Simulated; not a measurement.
Computed results, one entry a study.

```
Stretching the B chain started as a zigzag
1.0
     9.00000    0.00000    0.00000
     0.00000    7.50000    0.00000
     0.00000    0.00000    4.02830
B
2
Direct
  0.50000 0.50000 0.00000
  0.50000 0.50000 0.50000
# method: DFT PBE, plane waves, PAW; relaxation at a fixed period (and 2 further levels or steps)
# program: unnamed code
# settings of one run: stretch 1.3, cutoff 420 eV, 1×1×20 k-mesh, Fermi-Dirac occupations, smearing width 0.05 eV, collinear spin, starting moments 0.3 0.3 μB
# cost: 19 runs, 3.2 min in all on 4 threads of Arm Neoverse V1, shared host (the runs of this entry)
# notes: Values taken over the cell’s volume include its vacuum. The program’s warnings: seeded moment not kept.
# relaxed cell length: 3.099 Å
# conductance at period × 0.88: 2.00 G₀
# conductance at period × 1.0: 2.00 G₀
# conductance at period × 1.13: 2.00 G₀
# conductance at period × 1.3: 2.00 G₀
# absolute moment at period × 0.88: 0 μB
# absolute moment at period × 1.0: 0 μB
# absolute moment at period × 1.3: 0 μB
```

[Logs are printed without paths, hosts, clocks, repeated set-up lines and the standing remarks that a program may print on its own settings, such as how far it seeks lower states.]

[Hosts, paths, dates, database ids (printed as entryN), source tags and the programs' standing remarks are cut or masked in the printed files.]
